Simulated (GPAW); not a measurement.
Computed results, one entry a study.

## A Sn chain with one atom pushed aside at constant bond length: a series of junctions

The cell holds 11 atoms: 11 Sn. Its edges and angles: a = 9.000 Å, b = 9.000 Å, c = 30.217 Å, α = 90.0°, β = 90.0°, γ = 90.0°. Regions: left lead, 5 atoms (5 Sn); channel, 1 atom (1 Sn); right lead, 5 atoms (5 Sn). Vacuum lies along a and b. The structure is stacked along c, and the current runs across the ab planes.

```
method                             : GPAW LCAO, PAW setups; Landauer transmission from Green's functions with principal layers (ASE), zero bias
program                            : GPAW 26.7.0
settings of one run                : offset 0.3 Å, szp(dzp) basis, PBE, grid spacing 0.2 Å, smearing width 0.1 eV, energies (-3, 3, 0.075) eV, broadening 0.0001 eV, 14 k-points along the leads, period 8.25 Å, temperature 200 K, bias (0.1, 0.2, 0.5, 1, 1.5, 2) V
cost                               : 5 runs, 4.4 min in all on 1 thread of Intel Xeon Platinum 8259CL at 2.50GHz (Skylake/Cascade Lake), shared host (the runs of this entry)
notes                              : The geometry was built from estimated bond lengths and not relaxed, so the numbers describe this model structure. Spin-orbit coupling is left out, which matters for the heavy atoms here. The currents use the zero-bias T(E) throughout, which holds only while the bias is small against the distance to the nearest feature.
conductance, first and last member : 2.99 and 2.73 G₀
largest and smallest               : 2.99 and 2.73 G₀
```

As the sideways shift goes from 0.3 to 1.2 Å, the conductance goes from 2.99 to 2.73 G₀. The conductance falls at every step of the series.

[Logs are printed without paths, hosts, clocks, repeated set-up lines and the standing remarks that a program may print on its own settings, such as how far it seeks lower states.]

[Hosts, paths, dates, database ids (printed as entryN), source tags and the programs' standing remarks are cut or masked in the printed files.]
